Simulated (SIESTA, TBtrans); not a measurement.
# Transport through 13 atomic layers of GaAs(001), As-terminated, between Pt(100) leads (relaxed at zero bias, lead layers held), part 3 of 3

Aim: how much does the transmission of 13 atomic layers of GaAs(001), As-terminated, between Pt(100) leads (relaxed at zero bias, lead layers held) hang on the level of theory, and what does each level cost? The current runs along the third cell vector; the first and last atoms are layers of the leads.

SIESTA 5.4.2 and TBtrans 5.4.2; PBE, numerical atomic orbitals (DZP), PseudoDojo norm-conserving files converted to PSML; other levels are named step by step (the session's first sound run).

So far, conductance (G₀): step 5 (transmission at zero bias, case PBE, DZP, periodic) 0.0330. Also open channels of the lead: step 5 4.12.

### 6. Self-consistent junction, 0 V, case basis SZP

This step: PBE, numerical atomic orbitals (SZP), PseudoDojo norm-conserving files converted to PSML; periodic run of the junction (SIESTA 5.4.2).

Changed here: basis SZP. A smaller basis is cheaper as a rule and a larger one more complete; the conductance shows what that is worth. The electrode was run again at this level first.

Contents of DEV.fdf:

```
SystemLabel DEV
NumberOfAtoms 39
NumberOfSpecies 3
%block ChemicalSpeciesLabel
  1 78 Pt
  2 33 As
  3 31 Ga
%endblock ChemicalSpeciesLabel
LatticeConstant 1.0 Ang
%block LatticeVectors
  3.970000 0.000000 0.000000
  0.000000 3.970000 0.000000
  0.000000 0.000000 44.886653
%endblock LatticeVectors
AtomicCoordinatesFormat Ang
%block AtomicCoordinatesAndAtomicSpecies
  0.000000 0.000000 0.992500 1
  1.985000 1.985000 0.992500 1
  1.985000 0.000000 2.977500 1
  0.000000 1.985000 2.977500 1
  0.000000 0.000000 4.962500 1
  1.985000 1.985000 4.962500 1
  1.985000 0.000000 6.947500 1
  0.000000 1.985000 6.947500 1
  0.000000 0.000000 8.939768 1
  1.985000 1.985000 8.890615 1
  1.985000 0.000000 10.833559 1
  0.000000 1.985000 11.007470 1
  -0.000000 -0.000000 12.553160 2
  1.985000 -0.000000 14.151730 3
  1.985000 1.985000 15.603436 2
  0.000000 1.985000 17.075446 3
  -0.000000 -0.000000 18.527397 2
  1.985000 -0.000000 19.989507 3
  1.985000 1.985000 21.450567 2
  -0.000000 1.985000 22.911775 3
  -0.000000 0.000000 24.373824 2
  1.985000 0.000000 25.825944 3
  1.985000 1.985000 27.297933 2
  0.000000 1.985000 28.750297 3
  0.000000 -0.000000 30.349736 2
  1.985000 0.000000 31.896224 1
  0.000000 1.985000 32.071157 1
  -0.000000 0.000000 33.966754 1
  1.985000 1.985000 34.019206 1
  1.985000 -0.000000 35.975390 1
  0.000000 1.985000 35.955211 1
  0.000000 0.000000 37.939153 1
  1.985000 1.985000 37.939153 1
  1.985000 0.000000 39.924153 1
  0.000000 1.985000 39.924153 1
  0.000000 0.000000 41.909153 1
  1.985000 1.985000 41.909153 1
  1.985000 0.000000 43.894153 1
  0.000000 1.985000 43.894153 1
%endblock AtomicCoordinatesAndAtomicSpecies
XC.Functional GGA
XC.Authors PBE
PAO.BasisSize SZP
PAO.EnergyShift 0.01 Ry
PAO.SplitNorm 0.15
Mesh.Cutoff 300 Ry
ElectronicTemperature 300 K
Spin non-polarized
MaxSCFIterations 200
SCF.MustConverge true
SCF.DM.Tolerance 0.0001
SCF.H.Tolerance 0.001 eV
SCF.Mixer.Method Pulay
SCF.Mixer.Weight 0.05
SCF.Mixer.History 10
WriteMullikenPop 1
%block kgrid.MonkhorstPack
  8 0 0 0.0
  0 8 0 0.0
  0 0 2 0.0
%endblock kgrid.MonkhorstPack
%block TS.Elecs
  Left
  Right
%endblock TS.Elecs
%block TS.Elec.Left
  HS ELEC.TSHS
  DM-init bulk
  chemical-potential Left
  semi-inf-direction -A3
  electrode-position 1
  bulk true
  Eta 0.0001 eV
  Out-of-core true
  tbt.Out-of-core false
%endblock TS.Elec.Left
%block TS.Elec.Right
  HS ELEC.TSHS
  DM-init bulk
  chemical-potential Right
  semi-inf-direction +A3
  electrode-position end -1
  bulk true
  Eta 0.0001 eV
  Out-of-core true
  tbt.Out-of-core false
%endblock TS.Elec.Right
%block TS.ChemPots
  Left
  Right
%endblock TS.ChemPots
%block TS.ChemPot.Left
  mu V/2
  contour.eq
    begin
      C-Left
      T-Left
    end
%endblock TS.ChemPot.Left
%block TS.Contour.C-Left
  part circle
  from -120.0 eV + V/2 to -10 kT + V/2
  points 40
  method g-legendre
%endblock TS.Contour.C-Left
%block TS.Contour.T-Left
  part tail
  from prev to inf
  points 10
  method g-fermi
%endblock TS.Contour.T-Left
%block TS.ChemPot.Right
  mu -V/2
  contour.eq
    begin
      C-Right
      T-Right
    end
%endblock TS.ChemPot.Right
%block TS.Contour.C-Right
  part circle
  from -120.0 eV - V/2 to -10 kT - V/2
  points 40
  method g-legendre
%endblock TS.Contour.C-Right
%block TS.Contour.T-Right
  part tail
  from prev to inf
  points 10
  method g-fermi
%endblock TS.Contour.T-Right
TS.Elecs.Neglect.Principal true
TS.Contours.Eq.Pole 2.5 eV
%block TS.Contours.nEq
  neq
%endblock TS.Contours.nEq
%block TS.Contour.nEq.neq
  part line
  from -|V|/2 - 5 kT to |V|/2 + 5 kT
  delta 0.02 eV
  method mid-rule
%endblock TS.Contour.nEq.neq
Diag.ParallelOverK true
SaveElectrostaticPotential true
DM.UseSaveDM true
SolutionMethod diagon
TS.HS.Save true
```

Command:

```
$ OMP_NUM_THREADS=1 mpirun -n 8 siesta DEV.fdf > szp.scf0.out
```

What it wrote:

```text
[...]
initatomlists: Number of atoms, orbitals, and projectors:     39   520  1066
siesta: k-grid: Number of k-points = 77
Attempting to read DM from file... Failed...
InitMesh: MESH = 48 x 48 x 480 = 1105920
[...]
iscf     Eharris(eV)        E_KS(eV)     FreeEng(eV)     dDmax    Ef(eV) dHmax(eV)
[...]
scf:   35  -125035.086319  -125035.086324  -125035.205378  0.000037 -2.758338  0.002976
   scf:   36  -125035.086314  -125035.086319  -125035.205378  0.000064 -2.758356  0.001736
   scf:   37  -125035.086323  -125035.086321  -125035.205379  0.000045 -2.758300  0.001446
   scf:   38  -125035.086320  -125035.086320  -125035.205379  0.000021 -2.758292  0.000771
[...]
SCF Convergence by DM+H criterion
max |DM_out - DM_in|         :     0.0000211760
max |H_out - H_in|      (eV) :     0.0007714924
SCF cycle converged after 38 iterations
siesta:         Total = -125035.086320
siesta:         Fermi =      -2.758292
Job completed
```

Wall time 9.1 min (8 MPI ranks of Arm Neoverse N1, shared host); peak memory 2.3 GiB.

Numbers from this step:

```
free energy  : -125035.2054 eV
Fermi energy : -2.758 eV
orbitals     : 520
lead step    : -0.006411 eV
```

Counted from each run's Fermi level, the end layer's on-site energies lie 0.0064 eV from those of the bulk electrode, a small step on average. The largest force on an atom between the electrode layers is 0.31 eV/Å.

### 7. T(E) at 0 V, case basis SZP

This step: PBE, numerical atomic orbitals (SZP), PseudoDojo norm-conserving files converted to PSML; Hamiltonian of the periodic cell between leads' self-energies (TBtrans 5.4.2).

Contents of TBT.fdf:

```
TS.Voltage 0 eV
TBT.HS DEV.TSHS
%block TBT.k
  14 0 0 0.0
  0 14 0 0.0
  0 0 1 0.0
%endblock TBT.k
%block TBT.Contour.line
  from -1.02 eV to 1.02 eV
  delta 0.04 eV
  method mid-rule
%endblock TBT.Contour.line
TBT.T.Bulk true
TBT.DOS.Gf true
TBT.T.Eig 0
TBT.Elecs.Eta 0.0001 eV
%include DEV.fdf
```

Command:

```
$ OMP_NUM_THREADS=1 mpirun -n 8 tbtrans TBT.fdf > szp.tbt0.out
```

What it wrote:

```text
[set-up: chosen lines alone; mixer, timer, moment and ruler lines and repeats of a warning are left out throughout]
                           *  WELCOME TO TBtrans  *
reinit: Reading from file TBT.fdf
reinit: System Label: DEV
tbt: Number of transport k-points = 100
tbt: Electronic temperature (reference)             =  300.0000 K
tbt: No applied bias
tbt:           >> Electrodes <<
tbt: >> Left
tbt:   Chemical shift                               =    0.000000 eV
tbt:   Electronic temperature                       =  300.000000 K
[...]
tbt:   Electronic temperature                       =  300.000000 K
tbt:   Electrode self-energy imaginary Eta          =  0.1000E-03 eV
ts:              >> TBtrans contour <<
 Left principal cell is perfect!
 Right principal cell is perfect!
Region (23): [A]-device
  [ 9 -- 31 ]
  [ 1 -- 8 ]
  [ 9 -- 14 ]
  [ 32 -- 39 ]
  [ 25 -- 31 ]
Region (4): [TRI] device region
tbt: [memory] sum of electrode and sparse: 10.116 MB
tbt: Estimated file size of DEV.TBT.nc: 10.184 MB
[...]
Currents (ensure entire Fermi function window):
Left -> Right, V [V] / I [A]:  0.00000     V /  0.00000     A
Left -> Right, V [V] / P [W]:  0.00000     V /  0.00000     W
```

The job ended after 2.6 min (8 MPI ranks; peak memory 0.39 GiB).

Numbers from this step:

```yaml
transmission_at_the_fermi_level: 0.03293
open_channels_of_the_lead: 4.175
conductance: 0.03021 G₀
conductance_per_area: 1.49e13 S/m²
```

One spin. Transmission against energy, zero at the Fermi level:

```
energy (eV)  transmission
     -1.000        0.0560
     -0.960        0.0495
     -0.880        0.0607
     -0.840        0.0731
     -0.800        0.0450
     -0.720        0.0215
     -0.680        0.0198
     -0.640        0.0197
     -0.560        0.0190
     -0.520        0.0186
     -0.440        0.0177
     -0.400        0.0183
     -0.360        0.0186
     -0.280        0.0264
     -0.240        0.0290
     -0.200        0.0238
     -0.120        0.0254
     -0.080        0.0394
     -0.040        0.0270
      0.000        0.0329
      0.040        0.0274
      0.080        0.0286
      0.120        0.0314
      0.160        0.0471
      0.200        0.0325
      0.240        0.0334
      0.280        0.0353
      0.360        0.0254
      0.400        0.0278
      0.440        0.0316
      0.520        0.0418
      0.560        0.0484
      0.640        0.0721
      0.680        0.0892
      0.720        0.0794
      0.800        0.0932
      0.840         0.107
      0.880         0.115
      0.960         0.139
      1.000         0.156
```

The conductance is 0.0302 G0, 8.4 % under that of the case PBE, DZP, periodic. Per area that is a resistance of 0.0673 Ω µm².

### 8. Levels compared

This step: transmission of one junction over levels of basis, functional and code, with cost (SIESTA post-processed).

The levels are set side by side. They share one geometry, unless a row names other leads, so they differ by the settings that each row names.

Times from shared hosts. Ladder, by row:

```
             level  program  T at E_F, sum over listed spins  conductance (G0)  r.m.s. of T(E) from the first row  core-minutes, all zero-bias steps
PBE, DZP, periodic  TBtrans                          0.03645           0.03299                                  0                              262.8
         basis SZP  TBtrans                          0.03293           0.03021                           0.009098                              94.88
```

1e-10 stands for smaller values and for energies where a level's lead has no channel. Table of transmission by energy, zero at the Fermi level:

```
energy (eV)  PBE, DZP, periodic  basis SZP
     -1.000              0.0591     0.0560
     -0.920              0.0512     0.0501
     -0.840              0.0726     0.0731
     -0.800              0.0526     0.0450
     -0.720              0.0223     0.0215
     -0.600              0.0203     0.0196
     -0.520              0.0188     0.0186
     -0.440              0.0184     0.0177
     -0.320              0.0216     0.0207
     -0.240              0.0309     0.0290
     -0.160              0.0235     0.0219
     -0.080              0.0444     0.0394
     -0.040              0.0282     0.0270
      0.000              0.0365     0.0329
      0.040              0.0301     0.0274
      0.160              0.0494     0.0471
      0.240              0.0384     0.0334
      0.320              0.0437     0.0380
      0.440              0.0407     0.0316
      0.520              0.0540     0.0418
      0.600              0.0754     0.0572
      0.720              0.0920     0.0794
      0.800               0.107     0.0932
      0.920               0.142      0.125
      1.000               0.177      0.156
```

### 9. Results

```json
{
 "conductance, PBE, DZP, periodic": "0.0330 G₀",
 "conductance, basis SZP": "0.0302 G₀",
 "largest force component left on a free atom in the relaxation shown, at its settings": "0.0558 eV/Å"
}
```

The conductance is 0.0330 G0 by PBE, DZP, periodic and spans 0.0302 (basis SZP) to 0.0330 G0 (PBE, DZP, periodic) over the 2 levels of the ladder counted here; side tests aren't counted. So the choice hardly matters here. In the case PBE, DZP, periodic the junction passes 0.80 % of what the lead's channels allow. Among rungs that give a conductance the cost spans 95 to 263 core-minutes on shared hosts, where costs within about 30 % count as alike and the number of cycles enters too; among the ladder's rungs the cheapest within 10 % of the conductance by PBE, DZP, periodic is basis SZP, a match at the Fermi level that need not hold over the whole curve. In the case PBE, DZP, periodic T(E) doesn't run one way near the Fermi level; it lies from 0.028 to 0.044 within 0.08 eV. The transverse mesh and the energy step were not refined, so the conductance is not shown to be converged. The barrier is strained to the lead's lattice, with one termination and registry; semilocal functionals give it too small a gap. Spin-orbit coupling is left out. Of the session's 8 records, 1 is not shown: repeated electrode runs and relaxations, cycles of the same form as earlier ones, some side tests of settings, or summaries that rest on unsound runs.

[Logs are printed without paths, hosts, clocks, repeated set-up lines and the standing remarks that a program may print on its own settings, such as how far it seeks lower states.]

[Hosts, paths, dates, database ids (printed as entryN), source tags and the programs' standing remarks are cut or masked in the printed files.]

[The hand estimate by Mott's formula is printed only where it lies within 25 % of the full integral.]
